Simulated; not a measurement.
# Simulated STM of Ta2NOS MXene, 2 layers, AB

Wanted: filled- and empty-state images of Ta2NOS MXene, 2 layers, AB.

Calculated with an electronic-structure code; plane-wave DFT, PBE-D4, built-in PAW, in the first sound run; inputs show where later runs differ.

### 1. Starting point

The cell holds 10 atoms: 2 S, 4 Ta, 2 N and 2 O. Its edges and angles: a = 3.155 Å, b = 3.155 Å, c = 59.016 Å, α = 90.0°, β = 90.0°, γ = 120.0°. Vacuum lies along c.

### 2. Relaxing the slab

The starting cell is a guess, so the in-plane lattice and the atoms are relaxed first, with the slab cut off from its images along the normal.

Contents of input.yaml:

```yaml
crystal:
  lattice:
    - [3.15458, 0.0, 0.0]
    - [-1.57729, 2.7319464183, 0.0]
    - [0.0, 0.0, 59.01585188]
  atoms:
    - { symbol: S, position: [0.3333333333, 0.6666666667, 0.3812534986] }
    - { symbol: Ta, position: [0.6666666667, 0.3333333333, 0.4122175238], spin: 1.0 }
    - { symbol: "N", position: [0.0, 0.0, 0.4333086915] }
    - { symbol: Ta, position: [0.3333333333, 0.6666666667, 0.4543998591], spin: 1.0 }
    - { symbol: O, position: [0.6666666667, 0.3333333333, 0.4750067151] }
    - { symbol: S, position: [0.6666666667, 0.3333333333, 0.5249932849] }
    - { symbol: Ta, position: [0.0, 0.0, 0.5559573102], spin: -1.0 }
    - { symbol: "N", position: [0.3333333333, 0.6666666667, 0.5770484778] }
    - { symbol: Ta, position: [0.6666666667, 0.3333333333, 0.5981396454], spin: -1.0 }
    - { symbol: O, position: [0.0, 0.0, 0.6187465014] }
  periodic: [true, true, false]
magnetization:
  spin_polarized: true
kpoints:
  mp_grid: { grid: [10, 10, 1] }
hamiltonian:
  xc: pbe
  dispersion: d4
scf:
  occupations: { method: fermi_dirac, width: 0.05 }
  convergence: { dr2_threshold: 1.0e-09 }
relax:
  f_tol: 0.015
  max_steps: 90
  cell: {}
output:
  write_potential: true
  write_density: true
  volumetric_format: npy
```

Launch:

```
$ dft run input.yaml --threads 4 --pin off --max-ram 6144MiB --backend cpu --events-out ev --progress --plain --runs-dir out
```

Numbers of over 12 decimals in the logs are rounded to 6 here.

What it wrote:

```text
Warning: relax.cell: scf.convergence.dr2_threshold = 1e-9 eV is looser than the 1.73381999646e-10 eV advised for a relaxation that steers and ends on the stress (1e-10 eV for each atom of the cell: 10, times the square of relax.cell.stress_2d_tol = 0.05 N/m over 24.0 Å (the atoms' height at the walk's start and 5 Å past either face), 2.082e-2 GPa, over a crystal's default 0.05). What an SCF threshold leaves in a stress goes as its square root, and in the free energy as the threshold itself, and one threshold admits the most on a small cell: [figures from the program's tests cut] Set scf.convergence.dr2_threshold to 1.73381999646e-10 eV or tighter. [rest of the remark cut]
Engine: dft, aarch64-unknown-linux-gnu
Pseudopotentials: kind: paw
Pseudopotential: S, paw, valence charge 6, recommended cutoff 420 eV (normal), S.paw
Pseudopotential: Ta, paw, valence charge 13, recommended cutoff 420 eV (normal), Ta.paw
Pseudopotential: N, paw, valence charge 5, recommended cutoff 420 eV (normal), N.paw
Pseudopotential: O, paw, valence charge 6, recommended cutoff 420 eV (normal), O.paw
Functional definition: PBE
  parameter kappa = 0.804
  parameter beta = 0.066725
  exchange = pbe_x(kappa = kappa, mu = beta*pi^2/3)
  correlation = pbe_c(beta = beta)
Crystal: 10 atoms, lattice volume = 508.607 Å³
Basis set: ecut = 420 eV, 9845 PW (Γ), exchange–correlation on 48×48×800 points (8 copies of the dense FFT grid, shifted against one another)
Bands: 55, of which v1, the nominal top of the filled ones, is band 43 counted from 1 (42 counted from 0)
Symmetry: 6 space group operations
Space group: P3m1 (ITA 156), of the structure as read, at distance tolerance 8.0e-5 Å
Magnetic group: BNS 156.49 (UNI 1279), of the structure as read, at distance tolerance 8.0e-5 Å
k-points: 14 of 100 (time reversal used)
Non-local potential: S, projectors of the file, l = 0: 2, l = 1: 2, l = 2: 2
Non-local potential: Ta, projectors of the file, l = 0: 3, l = 1: 2, l = 2: 2, l = 3: 1
Non-local potential: N, projectors of the file, l = 0: 2, l = 1: 2, l = 2: 1
Non-local potential: O, projectors of the file, l = 0: 2, l = 1: 2, l = 2: 1
PAW form: soft (Blöchl's): semilocal exchange-correlation on the pseudo side does not see the compensation charge
PAW one-centre angular grid: S, 110 points (default); XC on 64 Gauss nodes
PAW one-centre angular grid: Ta, 590 points (default); XC on 64 Gauss nodes
PAW one-centre angular grid: N, 110 points (default); XC on 64 Gauss nodes
PAW one-centre angular grid: O, 110 points (default); XC on 64 Gauss nodes
Initial density: superposition of atomic densities (neutral atoms: chi_scale 0, normalization atom)
Starting moments: Σ|m| = 4 μB on 4 of 10 sites
Starting magnetic order: compensated ferrimagnet; no operation exchanges its spin sublattices
Initial wavefunctions: pseudopotential atomic-orbital guess
Functional: x = pbe(κ = 0.804, μ = 0.219515), c = pbe(β = 0.066725)
SCF iter   1: F=—  HF=-43452.288011 eV  |F-HF|=—  |Δ(HF+E_count)|=         —  Δρ=3.32e-2 (↑3.32e-2 ↓3.32e-2)  dr2=2.70e1  dr2_m=2.79e-1  M=-0.000 μB ∫|m|=1.626 μB  β_m=0.30  ethr=3.10e-3  ⟨swp⟩=12.0  Hψ=10404  notcnv=0  defer=36
Mixer restart at iter 1: flushing history
preconditioner: auto → LDOS  [metal: Δε(μ)=0.011 eV  Ē_g=10.540 eV  σ=0.050 eV  W_gap=0.05  n_scr=38 (ndim 8)  ℏωp=12.1 eV  f_vac=0.706  D(μ)=4.24/eV (n_scr^D=22)]
spin=Collinear: LDOS preconditioning applied to the charge; magnetization (m = ρ↑ − ρ↓) channel mixes plain (no charge-response kernel on spin).
SCF iter   2: F=—  HF=-43447.904094 eV  |F-HF|=—  |Δ(HF+E_count)|=    4.38e0  Δρ=1.91e-2 (↑1.91e-2 ↓1.91e-2)  dr2=9.11e0  dr2_m=1.76e-1  M=0.000 μB ∫|m|=1.340 μB  β_m=0.50  ethr=3.10e-3  ⟨swp⟩=4.2  Hψ=3541  notcnv=0  defer=95
SCF iter   3: F=—  HF=-43446.132259 eV  |F-HF|=—  |Δ(HF+E_count)|=    1.77e0  Δρ=5.08e-3 (↑5.07e-3 ↓5.08e-3)  dr2=3.79e-1  dr2_m=3.53e-2  M=0.011 μB ∫|m|=0.740 μB  β_m=0.63  ethr=3.10e-3  ⟨swp⟩=5.4  Hψ=4298  notcnv=0  defer=70
SCF iter   4: F=—  HF=-43446.234366 eV  |F-HF|=—  |Δ(HF+E_count)|=   1.02e-1  Δρ=1.72e-3 (↑1.69e-3 ↓1.72e-3)  dr2=4.03e-2  dr2_m=8.03e-3  M=-0.001 μB ∫|m|=0.419 μB  β_m=0.64  ethr=4.41e-4  ⟨swp⟩=4.2  Hψ=3237  notcnv=0  defer=64
SCF iter   5: F=—  HF=-43446.269920 eV  |F-HF|=—  |Δ(HF+E_count)|=         —  Δρ=1.10e-3 (↑1.06e-3 ↓1.10e-3)  dr2=1.74e-3  dr2_m=5.12e-3  M=-0.003 μB ∫|m|=0.151 μB  β_m=0.64  ethr=4.69e-5  ⟨swp⟩=3.6  Hψ=3915  notcnv=0  defer=67
SCF iter   6: F=—  HF=-43446.272048 eV  |F-HF|=—  |Δ(HF+E_count)|=   2.13e-3  Δρ=5.05e-4 (↑4.96e-4 ↓5.05e-4)  dr2=3.19e-4  dr2_m=1.11e-3  M=-0.002 μB ∫|m|=0.079 μB  β_m=0.82  ethr=2.03e-6  ⟨swp⟩=3.6  Hψ=3739  notcnv=0  defer=67
SCF iter   7: F=—  HF=-43446.272915 eV  |F-HF|=—  |Δ(HF+E_count)|=   8.67e-4  Δρ=1.09e-4 (↑1.04e-4 ↓1.09e-4)  dr2=1.73e-4  dr2_m=3.99e-5  M=-0.001 μB ∫|m|=0.016 μB  β_m=0.78  ethr=3.71e-7  ⟨swp⟩=3.4  Hψ=3686  notcnv=0  defer=69
SCF iter   8: F=—  HF=-43446.272929 eV  |F-HF|=—  |Δ(HF+E_count)|=   1.42e-5  Δρ=3.25e-5 (↑3.08e-5 ↓3.25e-5)  dr2=4.55e-6  dr2_m=3.68e-6  M=-0.000 μB ∫|m|=0.005 μB  β_m=0.84  ethr=2.02e-7  ⟨swp⟩=3.6  Hψ=3324  notcnv=0  defer=69
SCF iter   9: F=—  HF=-43446.272949 eV  |F-HF|=—  |Δ(HF+E_count)|=   2.04e-5  Δρ=9.58e-6 (↑9.58e-6 ↓8.43e-6)  dr2=1.14e-6  dr2_m=1.94e-7  M=-0.000 μB ∫|m|=0.001 μB  β_m=0.79  ethr=5.29e-9  ⟨swp⟩=3.9  Hψ=3964  notcnv=0  defer=69
SCF iter  10: F=—  HF=-43446.272950 eV  |F-HF|=—  |Δ(HF+E_count)|=   6.49e-8  Δρ=2.30e-6 (↑2.06e-6 ↓2.30e-6)  dr2=3.84e-8  dr2_m=1.51e-8  M=-0.000 μB ∫|m|=0.000 μB  β_m=0.82  ethr=1.33e-9  ⟨swp⟩=3.4  Hψ=3334  notcnv=0  defer=69
SCF iter  11: F=—  HF=-43446.272950 eV  |F-HF|=—  |Δ(HF+E_count)|=   1.21e-7  Δρ=6.86e-7 (↑6.86e-7 ↓5.51e-7)  dr2=4.92e-9  dr2_m=8.11e-10  M=-0.000 μB ∫|m|=0.000 μB  β_m=0.79  ethr=4.46e-11  ⟨swp⟩=3.2  Hψ=3606  notcnv=0  defer=69
SCF iter  12: F=—  HF=-43446.272950 eV  |F-HF|=—  |Δ(HF+E_count)|=   2.24e-8  Δρ=2.44e-7 (↑2.08e-7 ↓2.44e-7)  dr2=6.49e-10  dr2_m=1.54e-10  M=-0.000 μB ∫|m|=0.000 μB  β_m=0.80  ethr=5.72e-12  ⟨swp⟩=3.5  Hψ=3582  notcnv=0  defer=69
SCF iter  13: F=-43446.272950 eV  HF=-43446.272950 eV  |F-HF|=2.84e-10  |Δ(HF+E_count)|=   2.60e-9  Δρ=8.33e-8 (↑8.33e-8 ↓7.80e-8)  dr2=9.03e-11  dr2_m=2.06e-11  M=-0.000 μB ∫|m|=0.000 μB  ethr=1.00e-12  ⟨swp⟩=9.7  Hψ=12797  notcnv=0
[...]
relax step   8: F+E_penalty+E_count = -43447.48661780 eV  Δ(F+E_penalty+E_count) = +1.167e-4 eV  max|allowed force component| = 1.200e-3 eV/Å  Δτ_max = 0.0006 Å  P = +0.014 N/m  Ω = 522.533 Å³  energy of the carried Pulay correction = -1.411e-4 eV  fix = [c, alpha, beta]  reactions: c +0.000 N/m  (6 SCF iters, accepted)
iter 1 solved again at ethr=3.49e-7 eV; its pass at ethr=3.10e-3 eV (dr2=3.00e-4 eV) is discarded
SCF iter   1: F=—  HF=-43447.486627 eV  |F-HF|=—  |Δ(HF+E_count)|=         —  Δρ=1.08e-5 (↑1.08e-5 ↓1.08e-5)  dr2=5.99e-8  dr2_m=4.08e-11  M=0.000 μB ∫|m|=0.000 μB  β_m=0.65  ethr=3.49e-7  ⟨swp⟩=6.9  Hψ=18804  notcnv=0
eigensolver tolerance schedule: the retry pair's looser diagonalisation over-reported the residual by 5015.62 of it (diagonalisation noise at 1.30 of the residual, at the tolerance the schedule requests for it); recorded, not acted on — ethr = c·dr2/N_el stays at c = 1.0e-1
preconditioner: auto → LDOS  [metal: Δε(μ)=0.048 eV  Ē_g=9.808 eV  σ=0.050 eV  W_gap=0.23  n_scr=32 (ndim 8)  ℏωp=11.9 eV  f_vac=0.723  D(μ)=4.40/eV (n_scr^D=22)]
spin=Collinear: LDOS preconditioning applied to the charge; magnetization (m = ρ↑ − ρ↓) channel mixes plain (no charge-response kernel on spin).
SCF iter   2: F=—  HF=-43447.486636 eV  |F-HF|=—  |Δ(HF+E_count)|=   8.97e-6  Δρ=3.81e-6 (↑3.81e-6 ↓3.81e-6)  dr2=1.16e-8  dr2_m=1.22e-11  M=0.000 μB ∫|m|=0.000 μB  β_m=0.58  ethr=6.96e-11  ⟨swp⟩=7.0  Hψ=6908  notcnv=0
SCF iter   3: F=—  HF=-43447.486726 eV  |F-HF|=—  |Δ(HF+E_count)|=   9.06e-5  Δρ=1.57e-6 (↑1.57e-6 ↓1.57e-6)  dr2=1.67e-9  dr2_m=4.94e-12  M=0.000 μB ∫|m|=0.000 μB  β_m=0.69  ethr=1.35e-11  ⟨swp⟩=4.5  Hψ=3586  notcnv=0
SCF iter   4: F=-43447.486767 eV  HF=-43447.486765 eV  |F-HF|=1.22e-6  |Δ(HF+E_count)|=   3.92e-5  Δρ=1.26e-7 (↑1.26e-7 ↓1.26e-7)  dr2=9.96e-11  dr2_m=6.26e-13  M=0.000 μB ∫|m|=0.000 μB  ethr=1.16e-12  ⟨swp⟩=18.2  Hψ=16242  notcnv=0
the starting moments were not kept: the SCF closed with an absolute magnetisation of 2.9e-6 μB, where they sum to 4 μB in size (4 sites). That is at most 0.1 of that sum. Measured as dr2_m measures the in/out step, that magnetisation stands 4.2e-13 eV from none, at or under the dr2_threshold of 1.0e-9 eV: it is no larger than a step whose dr2_m would equal this threshold.
SCF 9 converged in 4 iterations: F = -43447.486767 eV  dr2 = 9.96e-11
relax step   9: F+E_penalty+E_count = -43447.48676668 eV  Δ(F+E_penalty+E_count) = -1.489e-4 eV  max|allowed force component| = 1.204e-3 eV/Å  Δτ_max = 0.0000 Å  P = +0.016 N/m  Ω = 522.533 Å³  fix = [c, alpha, beta]  reactions: c +0.000 N/m  stress off target by 1.56e-2 N/m on what of the cell is left free  SCF on the basis re-selected at this cell (its energy is not comparable with the rows above)  (4 SCF iters)
basis re-selected at this cell: Δ(F+E_penalty+E_count) = -1.489e-4 eV, ΔP = +0.001 N/m vs the last step (what re-selecting the basis moved, of the pressure what is left beyond the Pulay correction that the steps carried, after the strain that the cell walked since its last selection, with what the two solves' SCF thresholds leave and, on support functions, any second-order correction that the steps lacked; it is no m [...]
WARN: The output density's exchange-correlation potential varies sharply where the density is thin. Do not read a vacuum level from v_tot or v_xc, or from such a field of the output density. On a cell that repeats whose density bears no net charge and no dipole along the vacuum's axis use v_es (v_loc + v_h of the components); under efield.dipole_correction with no amplitude use v_es + v_field, which holds any externa [...]
SCF converged after 4 iterations
Magnetization: 0.0000 μB (43.0000 up, 43.0000 down)
Absolute magnetization: 0.0000 μB (∫|ρ↑−ρ↓|, with the PAW one-centre terms)
Spin contamination: 0.0000 ħ² per cell (⟨S²⟩ above its minimum at these occupations)
Per-site moments (μB) at R_I (Å): [(1.33476628306717e-8, 1.012632), (-2.2329087802042632e-7, 0.917430), (1.1069869615040862e-7, 0.887930), (-2.8887222774410034e-7, 0.874410), (-2.6645092878856333e-8, 0.874410), (-8.6413009684325e-9, 1.012380), (2.3988449124083215e-7, 0.917472), (-1.2312022850973645e-7, 0.888050), (3.1487993385800885e-7, 0.874767), (3.67099303033767e-8, 0.874767)]
Free energy (F): -43447.486767 eV
Harris-Foulkes:  -43447.486765 eV  (|F-HF|=1.22e-6)
Internal energy: -43447.454643 eV  (E = F + TS)
E sigma→0 (E₀):  -43447.470705 eV
Entropy (-TS):   -0.032124 eV (-3.212 meV/atom)
Fermi energy:    -5.036254 eV
--- Per-component energies (eV) ---
  E_band       = -2253.772519
  E_kinetic    = 2298.437201
  E_local      = -732594.771451  (includes V_loc(G=0)·N_el)
  E_nonlocal   = 301.565864
  E_hartree    = 364825.691693
  E_xc         = -1340.047503
  E_vxc        = -1337.896448  (∫ρ·V_xc dr)
  E_paw        = -35358.385056  (= ΣΔE_a)
  E_vpaw       = -572.499932  (= ΣTr[D̂ρ^β])
  E_aug_tail   = 0.005733  (compensation charges beyond the density's cutoff)
  E_ewald      = 358422.484995
  E_disp       = -2.436118  (pairwise vdW)
  E_smearing   = -0.032124  (= −TS)
  E_closure    = -0.000000  (closes the sum)
  Σ components = -43447.486767   (vs F -43447.486767, Δ=0.00e0)
--- Forces (eV/Å), atoms counted from 1 ---
  atom   1  S     -0.00000000     0.00000000    -0.00079256
  atom   2  Ta    -0.00000000    -0.00000000     0.00109203
  atom   3  N     -0.00000000     0.00000000    -0.00026371
  atom   4  Ta     0.00000000    -0.00000000    -0.00103679
  atom   5  O      0.00000000    -0.00000000     0.00120529
  atom   6  S      0.00000000     0.00000000    -0.00113890
  atom   7  Ta    -0.00000000    -0.00000000     0.00093380
  atom   8  N      0.00000000    -0.00000000    -0.00022155
  atom   9  Ta     0.00000000    -0.00000000    -0.00066950
  atom  10  O      0.00000000    -0.00000000     0.00090172
  max |Σ_I F_I| component: 9.84e-6 eV/Å
--- 2D stress c σ (N/m, compression-positive) ---
        0.015624      -0.000000      -0.000000
       -0.000000       0.015624      -0.000000
       -0.000000      -0.000000       0.000000
  P = ½ c Tr σ = 0.0156 N/m
--- Band table (eV; the first three rows and the last of 28) ---
  k-point 0 ↑: bands = [... 39 lower, -6.7235, -6.2145, -6.2145, -6.2136, -6.2136, -5.6757, -5.6279, -4.1061, ... 8 higher]
  k-point 1 ↑: bands = [... 39 lower, -7.0969, -6.2924, -6.2737, -5.6840, -5.6760, -5.3325, -5.2784, -3.9891, ... 8 higher]
  k-point 2 ↑: bands = [... 39 lower, -7.3422, -6.8701, -6.7853, -5.0542, -5.0456, -4.7849, -4.7318, -3.8436, ... 8 higher]
  k-point 13 ↓: bands = [... 39 lower, -8.7862, -5.6224, -5.6025, -4.9902, -4.9699, -4.1238, -4.1110, -2.8991, ... 8 higher]
  the weakly bound empty levels are not read free of the cell's end (no_gap_told)
--- Relaxed structure (7 steps of the walk, 7 accepted, 2 SCFs on fresh bases) ---
  F+E_penalty+E_count = -43447.48676668 eV   max|allowed force component| = 1.204e-3 eV/Å   (the final SCF, on the basis selected at the relaxed cell)
  cell:  # Å, volume = 522.5333 Å³
    - [3.197476, 0, 0]
    - [-1.598738, 2.769096, 0]
    - [0, 0, 59.01585188]
  atoms:
    - { symbol: S, position: [0.333333, 0.666667, 0.387379] }
    - { symbol: Ta, position: [0.666667, 0.333333, 0.414798] }
    - { symbol: N, position: [-1.7763568395198526e-17, -2.2204460492583565e-17, 0.435816] }
    - { symbol: Ta, position: [0.333333, 0.666667, 0.454574] }
    - { symbol: O, position: [0.666667, 0.333333, 0.472228] }
    - { symbol: S, position: [0.666667, 0.333333, 0.527676] }
    - { symbol: Ta, position: [-1.7763568395198055e-17, -2.2204460492583956e-17, 0.555079] }
    - { symbol: N, position: [0.333333, 0.666667, 0.576100] }
    - { symbol: Ta, position: [0.666667, 0.333333, 0.594868] }
    - { symbol: O, position: [-1.7763568395198055e-17, -2.2204460492583956e-17, 0.612552] }
```

Elapsed: 3.4 min, on 4 threads of Arm Neoverse V2, shared host; peak memory 1.5 GiB.

The steps of the relaxation:

```
step  energy less that of the first step (eV)  largest force component (eV/Å)  volume (Å³)
   1                                   0.0000                          2.6427       508.61
   2                                  -1.0373                          0.7393       509.15
   3                                  -1.1076                          1.0995       530.42
   4                                  -1.2020                          0.1722       522.35
   5                                  -1.2035                          0.1051       522.22
   6                                  -1.2043                          0.0079       522.29
  7*                                  -1.2138                          0.0078       522.29
   8                                  -1.2137                          0.0012       522.53
  9*                                  -1.2138                          0.0012       522.53
```

Relaxation steps marked * repeat the geometry before them on a plane-wave basis chosen anew for their cell, so energy and pressure can jump there.

The run keeps the 6 symmetry operations that it works with, so distortions that break them were not tested.

```
cell as run  before  after  change
      a (Å)   3.155  3.197  +1.4 %
      b (Å)   3.155  3.197  +1.4 %
```

The atoms that moved most (Å, along periodic axes as changes of fractional coordinates times the final cell, across vacuum about the mean position):

```
atom     dx     dy      dz  length
 O10  0.000  0.000  -0.366   0.366
  S1  0.000  0.000   0.361   0.361
 Ta9  0.000  0.000  -0.193   0.193
  O5  0.000  0.000  -0.164   0.164
  S6  0.000  0.000   0.158   0.158
 Ta2  0.000  0.000   0.152   0.152
  N3  0.000  0.000   0.148   0.148
  N8  0.000  0.000  -0.056   0.056
```

The relaxed structure:

```cif
data_structure
_symmetry_space_group_name_H-M 'P 1'
_symmetry_Int_Tables_number 1
_cell_length_a 3.1975
_cell_length_b 3.1975
_cell_length_c 59.0159
_cell_angle_alpha 90.000
_cell_angle_beta 90.000
_cell_angle_gamma 120.000
_cell_volume 522.53
loop_
_atom_site_label
_atom_site_type_symbol
_atom_site_fract_x
_atom_site_fract_y
_atom_site_fract_z
_atom_site_occupancy
S1 S 0.33333 0.66667 0.38738 1
Ta2 Ta 0.66667 0.33333 0.41480 1
N3 N 0.00000 0.00000 0.43582 1
Ta4 Ta 0.33333 0.66667 0.45457 1
O5 O 0.66667 0.33333 0.47223 1
S6 S 0.66667 0.33333 0.52768 1
Ta7 Ta 0.00000 0.00000 0.55508 1
N8 N 0.33333 0.66667 0.57610 1
Ta9 Ta 0.66667 0.33333 0.59487 1
O10 O 0.00000 0.00000 0.61255 1
```

Numbers from this step:

* energy at zero smearing: -43447.4707 eV

The lattice constant a goes from 3.155 to 3.197 Å.

(Continued in part 2 of 3.)

[Logs are printed without paths, hosts, clocks, repeated set-up lines and the standing remarks that a program may print on its own settings, such as how far it seeks lower states.]

[Hosts, paths, dates, database ids (printed as entryN), source tags and the programs' standing remarks are cut or masked in the printed files.]
